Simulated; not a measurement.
# 1T-CrTe2 monolayer in a perpendicular field, part 2 of 4

Wanted: the out-of-plane response of the 1T-CrTe2 monolayer. A positive field points along +c.

Plane-wave DFT, r2SCAN-D4, built-in PAW (the session's first sound run).

So far. Step 2 (Relaxation): The lattice constant a goes from 3.690 to 3.684 Å.

## Step 3: Single point, field 0

A sawtooth potential applies the field, turning back in the middle of the vacuum. With the dipole correction the typed value is the field outside the slab. The induced dipole is small, so the SCF threshold is tight.

The cell differs from the one that the last finished run ended in (c 37.355 → 21.354 Å).

input.yaml

```yaml
crystal:
  lattice:
    - [3.684261004, 0.0, 0.0]
    - [-1.842130502, 3.1906636236, 0.0]
    - [0.0, 0.0, 21.3536826678]
  atoms:
    - { symbol: Te, position: [0.6666666667, 0.3333333333, 0.4214729675], spin: -0.18 }
    - { symbol: Cr, position: [0.0, 0.0, 0.5], spin: 2.95 }
    - { symbol: Te, position: [0.3333333333, 0.6666666667, 0.5785270325], spin: -0.18 }
magnetization:
  spin_polarized: true
kpoints:
  mp_grid: { grid: [18, 18, 1] }
  band_path:
    path: [[0, 0, 0], [0.5, 0, 0], [0.33333333, 0.33333333, 0], [0, 0, 0]]
    npoints: 16
hamiltonian:
  xc: r2scan
  dispersion: d4
scf:
  occupations: { method: fermi_dirac, width: 0.02585 }
  convergence: { dr2_threshold: 1.0e-10 }
efield:
  axis: 3
  dipole_correction: true
  ramp_position: 0.97
  ramp_width: 0.06
  amplitude: 0
output:
  dos: { projected: true, e_range: [-6, 5] }
  bader: true
  write_potential: true
  write_density: true
  volumetric_format: npy
  elf: true
```

On the command line:

```sh
> dft run input.yaml --threads 4 --pin off --max-ram 12288MiB --backend cpu --events-out ev --progress --plain --runs-dir out
```

Numbers of over 12 decimals in the logs are rounded to 6 here.

The program printed:

```text
[...]
Crystal: 3 atoms, lattice volume = 251.018 Å³
Basis set: ecut = 500 eV, 6401 PW (Γ), exchange–correlation on 108×108×640 points (64 copies of the dense FFT grid, shifted against one another)
Bands: 30, of which v1, the nominal top of the filled ones, is band 23 counted from 1 (22 counted from 0)
Symmetry: 6 space group operations
k-points: 37 of 324 (time reversal used)
[...]
Starting moments: Σ|m| = 3.31 μB on 3 of 3 sites
[...]
SCF iter   1: F=—  HF=-17373.423849 eV  |F-HF|=—  |Δ(HF+E_count)|=         —  Δρ=1.92e-2 (↑1.79e-2 ↓1.92e-2)  dr2=3.33e0  dr2_τ=1.61e-2  dr2_m=7.48e-2  M=2.349 μB ∫|m|=3.256 μB  β_m=1.00  ethr=3.10e-3  p=0.000 e·Å  D=1.06e-14 V/Å  ΔV_dip=-0.00 eV  dr2_dipole=7.62e-8  V_vac-E_F(+/−)=5.37/5.37 eV  ⟨swp⟩=10.9  Hψ=12216  notcnv=0
[...]
efield: sawtooth ramp at fractional position 0.9700 (set: `efield.ramp_position`, or a place that a band, a saddle search or an elastic batch's reference lends), width 0.0600; the density the first Hamiltonian is built on has a dipole p = 0.000 e·Å; the dipole correction subtracts the counter field D = 1.06e-14 V/Å, which shifts the + side's vacuum level by -0.00 eV against the − side's; the planar-averaged density in the ramp window peaks in size at 8.8e-7 e/Å³
[...]
SCF iter   2: F=—  HF=-17373.356431 eV  |F-HF|=—  |Δ(HF+E_count)|=   6.74e-2  Δρ=1.26e-2 (↑6.62e-3 ↓1.26e-2)  dr2=9.55e-1  dr2_τ=4.94e-3  dr2_m=4.05e-2  M=2.460 μB ∫|m|=3.412 μB  β_m=1.00  ethr=3.10e-3  p=0.000 e·Å  D=4.71e-6 V/Å  ΔV_dip=-0.00 eV  dr2_dipole=4.72e-9  V_vac-E_F(+/−)=5.31/5.31 eV  ⟨swp⟩=2.7  Hψ=5009  notcnv=0  defer=165  κ⁻¹=1.0e0(r=1)
[...]
SCF iter  18: F=-17373.650222 eV  HF=-17373.650222 eV  |F-HF|=0.00e0  |Δ(HF+E_count)|=  1.82e-10  Δρ=2.58e-8 (↑2.58e-8 ↓1.13e-8)  dr2=5.19e-12  dr2_τ=3.23e-14  dr2_m=1.40e-13  M=2.530 μB ∫|m|=3.820 μB  ethr=1.00e-12  p=0.000 e·Å  D=3.93e-10 V/Å  ΔV_dip=-0.00 eV  dr2_dipole=1.88e-17  V_vac-E_F(+/−)=5.54/5.54 eV  ⟨swp⟩=2.6  Hψ=5472  notcnv=0
SCF 1 converged in 18 iterations: F = -17373.650222 eV  dr2 = 5.19e-12
[...]
this state was not tested for a lower state beside it, because the mixer in use, unlike msr1, does not test its closes by its own steps (another_mixer; see scf.mixing.algorithm and scf.lower_state_search)
NSCF: frozen V_eff on 49 k-points
efield: sawtooth ramp at fractional position 0.9700 (kept from the solve that this one continues, or follows in the run), width 0.0600; the density the first Hamiltonian is built on has a dipole p = 0.000 e·Å; the dipole correction subtracts the counter field D = 3.93e-10 V/Å, which shifts the + side's vacuum level by -0.00 eV against the − side's; the planar-averaged density in the ramp window peaks in size at 1.7e-6 e/Å³
SCF converged after 18 iterations
[...]
Magnetization: 2.5299 μB (24.2650 up, 21.7350 down)
Absolute magnetization: 3.8259 μB (∫|ρ↑−ρ↓|, with the PAW one-centre terms)
[...]
Per-site moments (μB) at R_I (Å): [(-0.190589, 1.117288), (2.945303, 1.117288), (-0.190589, 1.117288)]
Free energy (F): -17373.650222 eV
[...]
Internal energy: -17373.647682 eV  (E = F + TS)
E sigma→0 (E₀):  -17373.648952 eV
Entropy (-TS):   -0.002540 eV (-0.847 meV/atom)
Fermi energy:    -0.787680 eV
Dipole field:    D = -0.000000 V/Å  (p = -0.000000 e·Å, saw-weighted, corrected)
Work function:   Φ+ = 5.5395 eV   Φ− = 5.5395 eV
Levels:          The Fermi level and band energies are counted from a zero that moves with the ramp; work functions are not
[...]
--- Band table (eV; the first three rows and the last of 74) ---
  k-point 0 ↑: bands = [... 19 lower, -2.0060, -2.0060, -1.9498, -1.7726, 1.1309, 1.1309, 2.6703, 2.6703, ... 3 higher]
  k-point 1 ↑: bands = [... 19 lower, -2.0994, -2.0332, -1.9638, -1.6334, 0.8904, 1.0767, 2.4018, 2.6162, ... 3 higher]
  k-point 2 ↑: bands = [... 19 lower, -2.2566, -2.1097, -2.0046, -1.4176, 0.3207, 0.9161, 1.8289, 2.4866, ... 3 higher]
  k-point 36 ↓: bands = [... 19 lower, -3.5453, -2.2498, -2.2498, 2.3636, 2.4331, 2.4331, 2.6335, 2.6335, ... 3 higher]
--- Bader charges: 3 sites ---
  site symbol  charge [e]  shift [e]    m [muB]
     0     Te     -0.4745     0.0003    -0.2748
     1     Cr      0.9489     0.0006     3.0795
     2     Te     -0.4745     0.0003    -0.2748
  estimated error of the sums over rays = 5.6e-4 e
```

Run time: 80 s. Hardware: 4 threads of Arm Neoverse V1, shared host; peak memory 1.4 GiB.

In the SCF lines HF is the Harris–Foulkes energy and dr2 the Hartree energy of the density residual, in eV; the loop may stop once dr2 is under the threshold and the program's other checks hold. Hψ counts applications of the Hamiltonian.

This step gave:

```yaml
energy_at_zero_smearing: -17373.6490 eV
total_moment: 2.530 μB
site_moments: -0.1906, 2.945, -0.1906 μB
work_function_upper_face: 5.540 eV
dipole_along_the_normal: -6.67e-9 e·Å
```

Running mean over a fixed 2.5 Å (it still follows the layers) of the planar mean; the ramp of the sawtooth is left out. Electron's electrostatic potential energy less the Fermi level against z:

| z (Å) | electron's electrostatic potential energy less the Fermi level (eV) |
| --- | --- |
| 3.0 | 5.54 |
| 3.5 | 5.54 |
| 4.0 | 5.54 |
| 4.5 | 5.54 |
| 5.0 | 5.54 |
| 5.5 | 5.52 |
| 6.0 | 5.48 |
| 6.5 | 5.27 |
| 7.0 | 4.44 |
| 7.5 | 3.08 |
| 8.0 | 2.12 |
| 8.5 | 0.515 |
| 9.0 | -1.23 |
| 9.5 | -2.79 |
| 10.0 | -3.61 |
| 10.5 | -4.49 |
| 11.0 | -4.26 |
| 11.5 | -3.39 |
| 12.0 | -2.43 |
| 12.5 | -0.712 |
| 13.0 | 1.03 |
| 13.5 | 2.43 |
| 14.0 | 3.43 |
| 14.5 | 4.79 |
| 15.0 | 5.36 |
| 15.5 | 5.50 |
| 16.0 | 5.53 |
| 16.5 | 5.54 |
| 17.0 | 5.54 |
| 17.5 | 5.54 |
| 18.0 | 5.54 |

The density of states has structure finer than the step of the table below, so its rows give means over 0.25 eV, whole bins alone (the curve runs from -6 to 1.99 eV). Peaks (eV: height): total -3.740: 5.53, -1.950: 5.32, -1.780: 5.08, -1.530: 5.62, -1.260: 6.51, -0.840: 5.72, -0.710: 7.06; up -3.740: 3.92, -1.950: 4.37, -1.810: 3.41, -1.560: 3.47, -1.260: 4.37, -0.840: 3.84, -0.710: 4.61; down -3.680: 2.26, -2.500: 2.00, -1.780: 2.16, -1.530: 2.24, -1.400: 2.76, -1.150: 2.57, -0.680: 2.74.

Table of density of states by energy, zero at the Fermi level; means over each step; values in states/eV a cell:

| energy (eV) | total | up | down |
| --- | --- | --- | --- |
| -5.25 | 0 | 0 | 0 |
| -5.00 | 0.241 | 0.241 | 0 |
| -4.75 | 0.777 | 0.459 | 0.317 |
| -4.50 | 0.987 | 0.529 | 0.458 |
| -4.25 | 1.43 | 0.893 | 0.540 |
| -4.00 | 2.24 | 0.895 | 1.34 |
| -3.75 | 3.83 | 2.22 | 1.61 |
| -3.50 | 2.44 | 1.24 | 1.19 |
| -3.25 | 2.03 | 0.833 | 1.20 |
| -3.00 | 1.44 | 0.998 | 0.446 |
| -2.75 | 2.23 | 1.83 | 0.404 |
| -2.50 | 2.60 | 1.20 | 1.39 |
| -2.25 | 2.85 | 1.64 | 1.22 |
| -2.00 | 4.25 | 3.15 | 1.09 |
| -1.75 | 3.96 | 2.42 | 1.54 |
| -1.50 | 4.32 | 2.34 | 1.97 |
| -1.25 | 5.23 | 2.97 | 2.26 |
| -1.00 | 3.91 | 1.81 | 2.10 |
| -0.75 | 4.67 | 2.52 | 2.15 |
| -0.50 | 3.56 | 2.54 | 1.02 |
| -0.25 | 2.06 | 1.62 | 0.436 |
| 0.00 | 1.23 | 0.912 | 0.319 |
| 0.25 | 0.917 | 0.655 | 0.262 |
| 0.50 | 0.714 | 0.500 | 0.214 |
| 0.75 | 0.560 | 0.384 | 0.176 |
| 1.00 | 0.451 | 0.309 | 0.142 |
| 1.25 | 0.357 | 0.245 | 0.112 |
| 1.50 | 0.989 | 0.943 | 0.0458 |
| 1.75 | 1.51 | 1.21 | 0.300 |

Projected DOS per atom over height of the atomic layer and energy from the Fermi level. Layers: Te Cr Te from below.

Ten even steps from '0' (0.00 states/eV) to '9' (2.07 states/eV), each cell a mean:
```
141
111
000
101
101
212
444
686
595
696
595
464
343
232
313
626
414
212
111
000
000
000
```
Columns: height of the atomic layer (Å) from 9 to 12.4; rows upwards: energy from the Fermi level (eV) from -5.96 to 1.96.

Projected DOS per atom, spin up over height of the atomic layer and energy from the Fermi level. Layers: Te Cr Te from below.

Values in states/eV, 22 rows by 3 columns, each cell a mean:
```
0.37 0.48 0.37
0.24 0.31 0.24
0.12 0.04 0.12
0.15 0.07 0.15
0.21 0.14 0.21
0.29 0.32 0.29
0.58 0.92 0.58
0.46 1.47 0.46
0.32 1.44 0.32
0.50 1.67 0.50
0.55 1.73 0.55
0.45 1.18 0.45
0.33 0.68 0.33
0.36 0.67 0.36
0.27 0.27 0.27
0.70 0.46 0.70
0.39 0.23 0.39
0.25 0.24 0.25
0.15 0.15 0.15
0.04 0.04 0.04
0.00 0.00 0.00
0.00 0.00 0.00
```
Columns: height of the atomic layer (Å) from 9 to 12.4; rows upwards: energy from the Fermi level (eV) from -5.96 to 1.96.

Projected DOS per atom, spin down over height of the atomic layer and energy from the Fermi level. Layers: Te Cr Te from below.

Ten even steps from '0' (0.000 states/eV) to '9' (0.834 states/eV), each cell a mean:
```
040
000
000
000
101
101
303
949
969
949
636
525
515
202
515
717
616
212
101
000
000
000
```
Columns: height of the atomic layer (Å) from 9 to 12.4; rows upwards: energy from the Fermi level (eV) from -5.96 to 1.96.

Deep bands are left out, so band numbers here count from the lowest band kept and differ from the log's. The electronic bands at the labelled points (eV, zero at the Fermi level; # counts the bands kept):

| point | up #6 | up #7 | up #8 | up #9 | down #3 | down #4 | down #5 | down #6 |
| --- | --- | --- | --- | --- | --- | --- | --- | --- |
| Γ | -1.16 | -0.98 | 1.92 | 1.92 | -0.68 | -0.68 | 1.56 | 1.56 |
| halfway | -1.36 | -0.62 | -0.14 | 0.95 | -1.98 | -0.86 | -0.73 | 0.14 |
| M | -1.32 | -0.86 | -0.68 | -0.30 | -1.69 | -1.59 | -1.14 | -0.52 |
| halfway | -1.69 | -0.88 | -0.63 | -0.47 | -2.15 | -1.83 | -1.57 | -1.43 |
| K | -1.90 | -1.03 | -0.52 | -0.52 | -3.52 | -2.76 | -1.46 | -1.46 |
| halfway | -1.23 | -0.72 | -0.18 | 0.34 | -2.30 | -1.24 | -0.91 | -0.57 |
| Γ | -1.16 | -0.98 | 1.92 | 1.92 | -0.68 | -0.68 | 1.56 | 1.56 |

Spin density in the ca plane at fractional y = 0.000, with atoms of Cr within 0.2 Å of it.

Ten even steps from '0' (0.0 e/Å³) to '9' (3.8 e/Å³), each cell a mean:
```
00000000000000000000000375100000000000000000
00000000000000000000000021000000000000000000
00000000000000000000000000000000000000000000
00000000000000000000000000000000000000000000
00000000000000000000000000000000000000000000
00000000000000000000000000000000000000000000
00000000000000000000000000000000000000000000
00000000000000000000000010000000000000000000
00000000000000000000000143100000000000000000
00000000000000000000001497200000000000000000
```
Columns run along c (16.0 Å, from fractional 0.09 to 0.84 of the cell), rows up along a (3.7 Å). Atoms in or near the plane, at fractional coordinates: Cr at (0.50, 0.00).

Electrostatic potential energy in the ca plane at fractional y = 0.000, with atoms of Cr within 0.2 Å of it. With pseudopotentials it is smooth inside the atoms' cores, unlike the true potential.

Ten even steps from '0' (-27 eV) to '9' (5 eV), each cell a mean:
```
99999999999999999999972000068999999999999999
99999999999999999999886100378899999999999999
99999999999999999988887656788889999999999999
99999999999999999876678888876678999999999999
99999999999999999875468899875467999999999999
99999999999999999875568888876568999999999999
99999999999999999987778777887778999999999999
99999999999999999998887423578889999999999999
99999999999999999999884000168999999999999999
99999999999999999999972000058999999999999999
```
Columns run along c (16.0 Å, from fractional 0.09 to 0.84 of the cell; values clipped at the 3rd and 97th percentile), rows up along a (3.7 Å). Atoms in or near the plane, at fractional coordinates: Cr at (0.50, 0.00).

ELF in the ca plane at fractional y = 0.000, with atoms of Cr within 0.2 Å of it. It is the smooth field of the valence electrons, not physical close to the nuclei.

Values, 6 rows by 16 columns, each cell a mean:
```
0.00 0.00 0.00 0.00 0.00 0.02 0.11 0.23 0.50 0.50 0.23 0.11 0.02 0.00 0.00 0.00
0.00 0.00 0.00 0.00 0.01 0.16 0.48 0.56 0.27 0.27 0.56 0.48 0.16 0.01 0.00 0.00
0.00 0.00 0.00 0.00 0.04 0.41 0.68 0.56 0.41 0.41 0.56 0.68 0.41 0.04 0.00 0.00
0.00 0.00 0.00 0.00 0.03 0.35 0.66 0.58 0.38 0.38 0.58 0.66 0.35 0.03 0.00 0.00
0.00 0.00 0.00 0.00 0.01 0.09 0.34 0.48 0.27 0.27 0.48 0.34 0.09 0.01 0.00 0.00
0.00 0.00 0.00 0.00 0.00 0.01 0.06 0.16 0.61 0.61 0.16 0.06 0.01 0.00 0.00 0.00
```
Columns run along c (16.0 Å, from fractional 0.09 to 0.84 of the cell), rows up along a (3.7 Å). Atoms in or near the plane, at fractional coordinates: Cr at (0.50, 0.00).

The work function of the upper face is 5.54 eV.

## Step 4: Single point, field 0.1 V/Å

input.yaml, as its differences from that of step 3:

```diff
@@ -25,8 +25,6 @@
   dipole_correction: true
-  ramp_position: 0.97
-  ramp_width: 0.06
-  amplitude: 0
+  ramp_position: 0.9569
+  ramp_width: 0.0862
+  amplitude: 0.1
 output:
-  dos: { projected: true, e_range: [-6, 5] }
-  bader: true
   write_potential: true
@@ -34,2 +32 @@
   volumetric_format: npy
-  elf: true
```

The program printed:

```text
[...]
Crystal: 3 atoms, lattice volume = 251.018 Å³
Basis set: ecut = 500 eV, 6401 PW (Γ), exchange–correlation on 108×108×640 points (64 copies of the dense FFT grid, shifted against one another)
Bands: 30, of which v1, the nominal top of the filled ones, is band 23 counted from 1 (22 counted from 0)
Symmetry: 6 space group operations
[...]
k-point 1 ↑: bands = [... 19 lower, -2.1000, -2.0337, -1.9645, -1.6336, 0.8899, 1.0762, 2.4013, 2.6157, ... 3 higher]
  k-point 2 ↑: bands = [... 19 lower, -2.2572, -2.1102, -2.0052, -1.4180, 0.3201, 0.9155, 1.8284, 2.4861, ... 3 higher]
  k-point 36 ↓: bands = [... 19 lower, -3.5458, -2.2612, -2.2395, 2.3631, 2.4286, 2.4364, 2.6321, 2.6340, ... 3 higher]
[key lines of the parts left out:]
SCF converged after 18 iterations
Magnetization: 2.5300 μB (24.2650 up, 21.7350 down)
Free energy (F): -17373.652161 eV
Fermi energy:    -0.788199 eV
Dipole field:    D = 0.027963 V/Å  (p = 0.038790 e·Å, saw-weighted, corrected)
```

The job ended after 74 s (4 threads; peak memory 1.4 GiB).

The dipole is 0.0388 e·Å.

## Step 5: Single point, field -0.1 V/Å

input.yaml, as its differences from that of step 4:

```diff
@@ -27,3 +27,3 @@
   ramp_width: 0.0862
-  amplitude: 0.1
+  amplitude: -0.1
 output:
```

The program printed:

```text
[...]
Crystal: 3 atoms, lattice volume = 251.018 Å³
Basis set: ecut = 500 eV, 6401 PW (Γ), exchange–correlation on 108×108×640 points (64 copies of the dense FFT grid, shifted against one another)
Bands: 30, of which v1, the nominal top of the filled ones, is band 23 counted from 1 (22 counted from 0)
Symmetry: 6 space group operations
[...]
k-point 1 ↑: bands = [... 19 lower, -2.1000, -2.0337, -1.9645, -1.6336, 0.8899, 1.0762, 2.4013, 2.6157, ... 3 higher]
  k-point 2 ↑: bands = [... 19 lower, -2.2572, -2.1102, -2.0052, -1.4180, 0.3201, 0.9155, 1.8284, 2.4861, ... 3 higher]
  k-point 36 ↓: bands = [... 19 lower, -3.5458, -2.2612, -2.2395, 2.3631, 2.4286, 2.4364, 2.6321, 2.6340, ... 3 higher]
[key lines of the parts left out:]
SCF converged after 18 iterations
Magnetization: 2.5300 μB (24.2650 up, 21.7350 down)
Free energy (F): -17373.652161 eV
Fermi energy:    -0.788199 eV
Dipole field:    D = -0.027963 V/Å  (p = -0.038790 e·Å, saw-weighted, corrected)
```

Wall time 74 s (4 threads); peak memory 1.4 GiB; 4.8 min of CPU time.

The dipole is -0.0388 e·Å.

## Step 6: Atoms held, field 0.2 V/Å

input.yaml, as its differences from that of step 5:

```diff
@@ -27,3 +27,3 @@
   ramp_width: 0.0862
-  amplitude: -0.1
+  amplitude: 0.2
 output:
```

The program printed:

```text
[...]
Crystal: 3 atoms, lattice volume = 251.018 Å³
Basis set: ecut = 500 eV, 6401 PW (Γ), exchange–correlation on 108×108×640 points (64 copies of the dense FFT grid, shifted against one another)
Bands: 30, of which v1, the nominal top of the filled ones, is band 23 counted from 1 (22 counted from 0)
Symmetry: 6 space group operations
[...]
k-point 1 ↑: bands = [... 19 lower, -2.1020, -2.0353, -1.9668, -1.6342, 0.8882, 1.0745, 2.3997, 2.6142, ... 3 higher]
  k-point 2 ↑: bands = [... 19 lower, -2.2589, -2.1118, -2.0071, -1.4192, 0.3184, 0.9138, 1.8268, 2.4846, ... 3 higher]
  k-point 36 ↓: bands = [... 19 lower, -3.5471, -2.2735, -2.2302, 2.3615, 2.4230, 2.4385, 2.6299, 2.6335, ... 3 higher]
[key lines of the parts left out:]
SCF converged after 18 iterations
Magnetization: 2.5300 μB (24.2650 up, 21.7350 down)
Free energy (F): -17373.657980 eV
Fermi energy:    -0.789755 eV
Dipole field:    D = 0.055934 V/Å  (p = 0.077592 e·Å, saw-weighted, corrected)
```

It took 75 s on 4 threads; peak memory 1.4 GiB; 4.8 min of CPU time.

The dipole is 0.0776 e·Å.

## Step 7: Atoms held, field -0.2 V/Å

input.yaml, as its differences from that of step 6:

```diff
@@ -27,3 +27,3 @@
   ramp_width: 0.0862
-  amplitude: 0.2
+  amplitude: -0.2
 output:
```

The program printed:

```text
[...]
Crystal: 3 atoms, lattice volume = 251.018 Å³
Basis set: ecut = 500 eV, 6401 PW (Γ), exchange–correlation on 108×108×640 points (64 copies of the dense FFT grid, shifted against one another)
Bands: 30, of which v1, the nominal top of the filled ones, is band 23 counted from 1 (22 counted from 0)
Symmetry: 6 space group operations
[...]
k-point 1 ↑: bands = [... 19 lower, -2.1020, -2.0353, -1.9668, -1.6342, 0.8882, 1.0745, 2.3997, 2.6142, ... 3 higher]
  k-point 2 ↑: bands = [... 19 lower, -2.2589, -2.1118, -2.0071, -1.4192, 0.3184, 0.9138, 1.8268, 2.4846, ... 3 higher]
  k-point 36 ↓: bands = [... 19 lower, -3.5471, -2.2735, -2.2302, 2.3615, 2.4230, 2.4385, 2.6299, 2.6335, ... 3 higher]
[key lines of the parts left out:]
SCF converged after 18 iterations
Magnetization: 2.5300 μB (24.2650 up, 21.7350 down)
Free energy (F): -17373.657980 eV
Fermi energy:    -0.789755 eV
Dipole field:    D = -0.055934 V/Å  (p = -0.077592 e·Å, saw-weighted, corrected)
```

Elapsed: 75 s, on 4 threads; peak memory 1.4 GiB; 4.8 min of CPU time.

The dipole is -0.0776 e·Å.

## Step 8: Atoms held, field 0.35 V/Å

input.yaml, as its differences from that of step 7:

```diff
@@ -25,6 +25,8 @@
   dipole_correction: true
-  ramp_position: 0.9569
-  ramp_width: 0.0862
-  amplitude: -0.2
+  ramp_position: 0.9295
+  ramp_width: 0.141
+  amplitude: 0.35
 output:
+  dos: { projected: true, e_range: [-6, 5] }
+  bader: true
   write_potential: true
@@ -32 +34,2 @@
   volumetric_format: npy
+  elf: true
```

The program printed:

```text
[...]
Crystal: 3 atoms, lattice volume = 251.018 Å³
Basis set: ecut = 500 eV, 6401 PW (Γ), exchange–correlation on 108×108×640 points (64 copies of the dense FFT grid, shifted against one another)
Bands: 30, of which v1, the nominal top of the filled ones, is band 23 counted from 1 (22 counted from 0)
Symmetry: 6 space group operations
[...]
k-point 36 ↓: bands = [... 19 lower, -3.5510, -2.2939, -2.2183, 2.3571, 2.4123, 2.4393, 2.6247, 2.6310, ... 3 higher]
--- Bader charges: 3 sites ---
  site symbol  charge [e]  shift [e]    m [muB]
     0     Te     -0.4960     0.0003    -0.2719
     1     Cr      0.9488     0.0006     3.0796
     2     Te     -0.4528     0.0003    -0.2776
  estimated error of the sums over rays = 5.7e-4 e
[key lines of the parts left out:]
SCF converged after 17 iterations
Magnetization: 2.5301 μB (24.2651 up, 21.7349 down)
Free energy (F): -17373.673987 eV
Fermi energy:    -0.794066 eV
Dipole field:    D = 0.097930 V/Å  (p = 0.135849 e·Å, saw-weighted, corrected)
```

Wall time 75 s (4 threads); peak memory 1.5 GiB.

The dipole is 0.136 e·Å.

(Part 2 of 4 ends here.)

[Logs are printed without paths, hosts, clocks, repeated set-up lines and the standing remarks that a program may print on its own settings, such as how far it seeks lower states.]

[Hosts, paths, dates, database ids (printed as entryN), source tags and the programs' standing remarks are cut or masked in the printed files.]

[Maps of the electrostatic potential energy from the program leave out the sawtooth potential of an applied field or a dipole correction, so their vacuum need not be flat; planar profiles and work functions include it.]

[The density of states shown here was stored with 400 of the rows of the run's finer table, so its peaks can read low, often by over a quarter, or be missed, and its means over a window can be off by a tenth or more.]
